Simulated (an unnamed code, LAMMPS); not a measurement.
# Glassy 75SiO2-10Al2O3-5Li2O-5CaO-5Cr2O3 (mol %) (130 atoms): a single point, part 2 of 2

Wanted: forces, charges and levels of glassy 75SiO2-10Al2O3-5Li2O-5CaO-5Cr2O3 (mol %) (130 atoms).

unnamed code; Kohn-Sham DFT, LDA, PAW (set soft_2), plane waves.

The cell: 30 Si, 8 Al, 4 Li, 2 Ca, 4 Cr and 82 O. The quench rate of 100 K/ps is orders of magnitude faster than experiment. The network of bonds at the start is that of the classical potential that made the cell. Without a Hubbard term or exact exchange, open shells on Cr are likely too delocalised. Sampling is at Γ alone, for a cell whose shortest periodic width is 12 Å.

So far: Set-up; The classical run that made the cell; Plane-wave single point.

## 3. Plane-wave single point (continued)

States in the cell by windows of 1 eV, zero at the Fermi level; the larger projections on atomic orbitals stand beside the total:

```csv
from (eV),to (eV),total up,total down,O p,Cr d
-18,-17,1.4,1.6,0.1,0.0
-17,-13,0.0,0.0,0.0,0.0
-13,-12,0.6,0.6,0.7,0.0
-12,-11,6.3,6.2,8.4,0.0
-11,-10,8.3,8.3,11.4,0.0
-10,-9,12.4,12.3,17.9,0.1
-9,-8,19.3,19.2,29.6,0.1
-8,-7,21.1,19.7,31.8,0.5
-7,-6,28.6,29.0,46.5,1.5
-6,-5,37.7,37.0,64.9,1.6
-5,-4,42.3,42.5,76.9,1.7
-4,-3,43.8,43.7,81.2,1.8
-3,-2,25.3,27.2,49.6,1.0
-2,-1,2.1,0.4,1.0,1.4
-1,0,10.2,0.0,2.5,7.2
0,1,6.8,0.0,1.6,4.5
1,2,1.3,13.6,1.7,11.9
2,3,1.0,7.5,0.9,4.9
3,4,7.1,6.9,1.1,0.1
4,5,15.7,15.4,2.3,0.1
```

Between -26 and -18 eV lie 173 more states.

The stored curve holds about 680 of the 724 electrons; the rest, give or take the few that broadening carries across the Fermi level, lie in deeper levels below its range.

Not all projections were asked for or kept, so they needn't add up to the total.

The levels nearest the highest filled one (over half full), pooled over k-points and spins:

| level less the highest filled one (eV) | occupation |
| --- | --- |
| -0.579 | 1 |
| -0.469 | 1 |
| -0.323 | 1 |
| -0.250 | 1 |
| -0.0843 | 1 |
| 0 | 1 |
| 0.441 | 0 |
| 0.516 | 0 |
| 0.565 | 0 |
| 0.614 | 0 |
| 0.929 | 0 |
| 1.03 | 0 |

Spin density in the ab plane at fractional z = 0.165, with atoms of Si and Al and Cr and O within 0.2 Å of it.

Values in e/Å³, 13 rows by 16 columns, each cell a mean:
```
0.0 0.0 0.0 0.0 0.0 0.0 0.0 0.0 0.0 0.0 0.0 0.0 0.0 0.0 0.0 0.0
0.0 0.0 0.0 0.0 0.0 0.0 0.0 0.0 0.0 0.0 0.0 0.0 0.0 0.0 0.0 0.0
0.0 0.0 0.0 0.0 0.0 0.0 0.0 0.0 0.0 0.0 0.0 0.0 0.0 0.0 0.0 0.0
0.0 0.0 0.0 0.0 0.0 0.0 0.0 0.0 0.0 0.0 0.0 0.0 0.0 0.0 0.0 0.0
0.0 0.0 0.0 0.0 0.0 0.0 0.0 0.0 0.0 0.0 0.0 0.0 0.0 0.0 0.0 0.0
0.0 0.0 0.0 0.0 0.0 0.0 0.0 0.0 0.0 0.0 0.0 0.0 0.0 0.0 0.0 0.0
0.0 0.2 0.1 0.0 0.0 0.0 0.0 0.0 0.0 0.0 0.0 0.0 0.0 0.0 0.0 0.0
0.3 2.0 0.5 0.0 0.0 0.0 0.0 0.0 0.0 0.0 0.0 0.0 0.0 0.0 0.0 0.0
0.1 0.4 0.1 0.0 0.0 0.0 0.0 0.0 0.0 0.0 0.0 0.0 0.0 0.0 0.0 0.0
0.0 0.0 0.0 0.0 0.0 0.0 0.0 0.0 0.0 0.0 0.0 0.0 0.0 0.0 0.0 0.0
0.0 0.0 0.0 0.0 0.0 0.0 0.0 0.0 0.0 0.0 0.0 0.0 0.0 0.0 0.0 0.0
0.0 0.0 0.0 0.0 0.0 0.0 0.0 0.0 0.0 0.0 0.0 0.0 0.0 0.0 0.0 0.0
0.0 0.0 0.0 0.0 0.0 0.0 0.0 0.0 0.0 0.0 0.0 0.0 0.0 0.0 0.0 0.0
```
Columns run along a (11.9 Å), rows up along b (11.9 Å). Atoms in or near the plane, at fractional coordinates: Si at (0.99, 0.68), Al at (0.52, 0.33), Cr at (0.09, 0.41), O at (0.19, 0.23), O at (0.50, 0.47), O at (0.33, 0.06), O at (0.01, 0.55).

Valence density in the ab plane at fractional z = 0.165, with atoms of Si and Al and Cr and O within 0.2 Å of it. It is the smooth field of the valence electrons, not physical close to the nuclei.

Ten steps, logarithmic in the rise over the least value, from '0' (0 e/Å³) to '9' (12 e/Å³), each cell a mean:
```
233321001233322343211111111245432
233321001122224676421011001234332
122211012322124687521111000111111
001110112332112455311000000000000
111111012221000122110000000000000
222211000000000012221000000011111
223221000000000135642100000123322
122210000000001257763100000123321
332100000000001245642100000011223
764200000000011233321000000000135
885210000000011344321000000000147
764211111100012566521000000000135
345642232100013688631000000000012
269984222100012566421000000000001
269974111000001233211000000000001
135532110000122111122210000000001
111223331112444311133321000000001
111246764223576421223321000000001
221357875323555321111110000000112
532235654222332110010000000001245
752112222343211000121121100001368
642000012577521000112343210001357
321000013688631000012454310011234
221110002466531110011333211123332
```
Columns run along a (11.9 Å), rows up along b (11.9 Å). Atoms in or near the plane, at fractional coordinates: Si at (0.99, 0.68), Al at (0.52, 0.33), Cr at (0.09, 0.41), O at (0.19, 0.23), O at (0.50, 0.47), O at (0.33, 0.06), O at (0.01, 0.55).

Mean Löwdin charges: Al +1.31, Ca +1.81, Cr +1.30, Li +0.81, O -0.80, Si +1.71 e (they miss 1.2 % of the electrons, so they add up to more than the cell's charge). The cell holds a total moment of 12.0 μB; no search proves this magnetic order the lowest. The largest share in the top eV of filled states is Cr d (73 % of the projected weight), and in the lowest eV of empty states Cr d (71 % of the projected weight).

## 4. Local order

Bonds and neighbours are counted at the geometry of the runs.

Density 2.66 g/cm³, 12.89 Å³ an atom.

Pair distribution functions g(r), in bins of 0.2 Å:

```csv
r (Å),total,O-O,O-Si,O-Al,O-Cr,O-Li,O-Ca
1.50,1.60,0.00,5.50,0.00,0.00,0.00,0.00
1.70,2.77,0.00,7.06,9.26,0.00,0.00,0.00
1.90,0.45,0.00,0.00,1.44,5.58,3.24,0.00
2.10,0.22,0.00,0.00,0.00,3.80,1.96,0.00
2.30,0.12,0.04,0.05,0.00,0.00,0.79,3.01
2.50,1.13,2.44,0.00,0.00,0.65,0.69,4.02
2.70,1.45,3.33,0.04,0.14,0.29,0.57,0.00
2.90,0.90,1.46,0.16,0.36,0.25,0.48,0.00
3.10,1.00,0.87,0.37,0.65,0.22,0.86,0.86
3.30,0.89,0.67,0.84,1.02,0.38,1.12,0.39
3.50,0.81,0.68,1.08,0.84,0.81,0.68,0.35
3.70,0.96,0.64,1.32,1.63,1.03,0.75,1.48
3.90,1.04,0.64,1.74,1.47,0.96,1.34,0.80
4.10,1.23,0.73,2.01,1.69,2.06,0.84,0.97
4.30,1.09,0.56,1.65,1.60,1.44,1.66,1.09
4.50,1.00,0.97,0.87,0.90,1.91,1.73,1.58
4.70,1.06,1.21,0.75,0.46,1.21,0.74,1.49
4.90,1.00,1.50,0.51,0.55,0.75,0.85,1.03
5.10,1.05,1.53,0.59,0.63,0.86,0.63,0.77
5.30,1.01,1.28,0.75,0.76,0.22,1.23,1.03
5.50,0.97,1.08,0.83,0.81,0.54,0.74,1.07
5.70,0.97,0.81,1.08,1.16,0.82,1.32,0.50
```

Bonds by pair of elements; cutoffs follow the first minimum of g(r), held within bounds set by covalent radii, and pairs that aren't listed don't count as bonded:

```
pair A-B  cutoff (Å)  bonds  mean length (Å)  spread (Å)  shortest (Å)  B about A  A about B
    O-Si        2.08    120             1.61       0.044          1.51       1.46          4
    O-Al        2.33     32             1.75        0.07          1.66       0.39          4
    O-Cr         2.4     18             1.98       0.083          1.86       0.22        4.5
    O-Li        2.27     11             2.01       0.084          1.90      0.134       2.75
    O-Ca        2.83     10             2.41       0.087          2.26      0.122          5
```

The cutoff for O-Li falls short of the minimum of g(r), so counts run low and odd coordinations can be artefacts.

How many atoms have how many bonded neighbours:

| element | mean | 2 | 3 | 4 | 5 | 6 |
| --- | --- | --- | --- | --- | --- | --- |
| Al | 4 | 0 | 0 | 8 | 0 | 0 |
| Ca | 5 | 0 | 0 | 1 | 0 | 1 |
| Cr | 4.5 | 0 | 0 | 2 | 2 | 0 |
| Li | 2.75 | 1 | 3 | 0 | 0 | 0 |
| O | 2.33 | 55 | 27 | 0 | 0 | 0 |
| Si | 4 | 0 | 0 | 30 | 0 | 0 |

Bond angles, per cent of each kind in bins of 5°:

| angle (°) | O-Si-O | O-Al-O | Si-O-Si | Al-O-Si | O-Cr-O |
| --- | --- | --- | --- | --- | --- |
| 70–75 | 0.0 | 0.0 | 0.0 | 0.0 | 6.2 |
| 75–80 | 0.0 | 0.0 | 0.0 | 0.0 | 0.0 |
| 80–85 | 0.0 | 0.0 | 0.0 | 0.0 | 0.0 |
| 85–90 | 0.0 | 0.0 | 0.0 | 0.0 | 6.2 |
| 90–95 | 0.6 | 0.0 | 0.0 | 0.0 | 31.2 |
| 95–100 | 2.8 | 10.4 | 0.0 | 0.0 | 6.2 |
| 100–105 | 20.0 | 29.2 | 0.0 | 0.0 | 12.5 |
| 105–110 | 32.8 | 18.8 | 0.0 | 0.0 | 9.4 |
| 110–115 | 32.8 | 16.7 | 0.0 | 20.6 | 3.1 |
| 115–120 | 5.6 | 16.7 | 2.6 | 5.9 | 3.1 |
| 120–125 | 3.3 | 6.2 | 5.1 | 2.9 | 0.0 |
| 125–130 | 1.7 | 0.0 | 7.7 | 5.9 | 3.1 |
| 130–135 | 0.6 | 2.1 | 10.3 | 26.5 | 3.1 |
| 135–140 | 0.0 | 0.0 | 15.4 | 0.0 | 0.0 |
| 140–145 | 0.0 | 0.0 | 5.1 | 2.9 | 6.2 |
| 145–150 | 0.0 | 0.0 | 12.8 | 8.8 | 6.2 |
| 150–155 | 0.0 | 0.0 | 10.3 | 5.9 | 0.0 |
| 155–160 | 0.0 | 0.0 | 12.8 | 5.9 | 0.0 |
| 160–165 | 0.0 | 0.0 | 5.1 | 2.9 | 0.0 |
| 165–170 | 0.0 | 0.0 | 10.3 | 11.8 | 0.0 |
| 170–175 | 0.0 | 0.0 | 2.6 | 0.0 | 0.0 |
| 175–180 | 0.0 | 0.0 | 0.0 | 0.0 | 3.1 |

Bond angles (no mean is given where the spread exceeds 20°):

```csv
angle,count,mean (°),spread (°)
O-Si-O,180,109,6
O-Al-O,48,109,7.9
Si-O-Si,39,146,14.1
Al-O-Si,34,136,18.3
O-Cr-O,32,-,-
```

Oxygen atoms by the number of network formers (Si, P, Ge, B, Al, As, Ga) bound to them:

```
network formers bound to O  O atoms  per cent
                         0        0         0
                         1       17      20.7
                         2       60      73.2
                         3        5       6.1
```

Network units: each former by its oxygen neighbours and how many of them bridge to another former:

```csv
former,O neighbours,bridging O,atoms
Si,4,2,2
Si,4,3,12
Si,4,4,16
Al,4,3,1
Al,4,4,7
```

Bond length by coordination (bonds to H left out):

```csv
element,coordination,atoms,mean bond length (Å)
Ca,4,1,2.33
Ca,6,1,2.46
Cr,4,2,1.93
Cr,5,2,2.02
Li,2,1,2.00
Li,3,3,2.01
O,2,55,1.65
O,3,27,1.85
```

Rings of the network by King's shortest-path rule, up to 12 atoms, one path for each pair of neighbours; H, halogens, alkali and alkaline-earth atoms are left out, and the last column divides by all other atoms, bonded or not:

```csv
ring size (atoms),rings,per network atom
4,2,0.016
6,4,0.032
8,14,0.113
10,25,0.202
12,30,0.242
```

For some of the pairs, g(r) has its first main peak near 2.6 Å (O-O), 1.6 Å (O-Si), 1.7 Å (O-Al), 2.0 Å (O-Cr), 2.0 Å (O-Li) and 2.4 Å (O-Ca). The O-Si-O angle averages 109° with a spread of 6°. Counting bonds to Si and Al alone, not to Cr, 73 % of the oxygens join two of these atoms and 21 % one; 6 % join three. The commonest Si unit has 4 oxygens, 4 of them shared with other formers (16 of 30 atoms). Rings of 12 atoms are the most common (40 % of those counted); sizes run from 4 to 12, where the search stops.

The surroundings of O83, picked at random, nearest first, numbered as they follow in the input and with coordinates relative to it.

| atom | x | y | z | distance (Å) | bonds | Löwdin charge (e) | moment (μB) | Fx | Fy | Fz (eV/Å) |
| --- | --- | --- | --- | --- | --- | --- | --- | --- | --- | --- |
| O83 | 0.00 | 0.00 | 0.00 | 0.00 | 3 | -0.81 | 0.00 | 1.24 | -0.31 | -0.20 |
| Si5 | -0.28 | 0.32 | 1.59 | 1.64 | 4 | 1.72 | 0.00 | -2.35 | 0.10 | -1.32 |
| Si24 | -0.41 | -0.11 | -1.59 | 1.65 | 4 | 1.67 | 0.00 | -0.75 | -0.44 | 0.17 |
| Li39 | 2.01 | -0.48 | -0.37 | 2.10 | 2 | 0.82 | 0.00 | 0.50 | 0.46 | -0.13 |
| O110 | -1.08 | 1.72 | 1.50 | 2.52 | 2 | -0.77 | 0.00 | 1.46 | 0.48 | 0.54 |
| O98 | 0.63 | -1.21 | -2.20 | 2.59 | 2 | -0.80 | 0.00 | 0.40 | 0.06 | 0.93 |
| O120 | -1.35 | -0.71 | 2.15 | 2.63 | 2 | -0.74 | 0.04 | -0.88 | -1.30 | 0.41 |
| O128 | -0.23 | 1.23 | -2.38 | 2.69 | 3 | -0.99 | 0.00 | 0.30 | 1.69 | -1.41 |
| O123 | -1.93 | -0.66 | -1.77 | 2.70 | 2 | -0.77 | 0.00 | 0.47 | -0.22 | 0.15 |
| O56 | 0.99 | 0.30 | 2.58 | 2.78 | 3 | -0.77 | 0.01 | 0.39 | 0.19 | 0.45 |

The column of bonds counts only the pairs O-Si within 2.08 Å, O-Al within 2.33 Å, O-Cr within 2.40 Å, O-Li within 2.27 Å, O-Ca within 2.83 Å; other neighbours, such as metal atoms beside each other in a compound, aren't counted, and periodic images can show an atom twice.

## 5. What came out

```
free energy per atom                             : -659.0349 eV/atom
pressure                                         : 0.1715 GPa
r.m.s. force component                           : 0.8563 eV/Å
gap (highest filled to lowest empty level) : 0.4408 eV
wall time of the 1 DFT run                       : 2.4 min
```

Between filled and empty levels lie 0.441 eV (at Γ alone); a local or semilocal functional tends to put such gaps too low. In a disordered cell it changes from sample to sample, and tail or defect levels can set it. The cell holds a total moment of 12.0 μB; no search proves this magnetic order the lowest.

**Limits.** The geometry was minimised with a classical potential after classical dynamics and isn't relaxed at this level: its force components are 0.86 eV/Å r.m.s. The run was spin polarised, started with 4 parallel moments, ending at 12.0 μB in the cell; that starting order needn't be the real material's, and it bears on forces, charges and levels. With open d shells in the cell, the gap can be one between d levels of these ions, not the gap of the host.

Measured cost of the runs behind these results (Li2CaAl4Cr2Si15O41, 130 atoms), on shared hosts:

| program | run | level | k-mesh | cutoff | hardware | wall time |
| --- | --- | --- | --- | --- | --- | --- |
| unnamed code | SCF and DOS | LDA, spin-polarised | 1×1×1 | 420 eV | 8 threads of Arm Neoverse N1 | 2.4 min |

[Logs are printed without paths, hosts, clocks, repeated set-up lines and the standing remarks that a program may print on its own settings, such as how far it seeks lower states.]

[Hosts, paths, dates, database ids (printed as entryN), source tags and the programs' standing remarks are cut or masked in the printed files.]
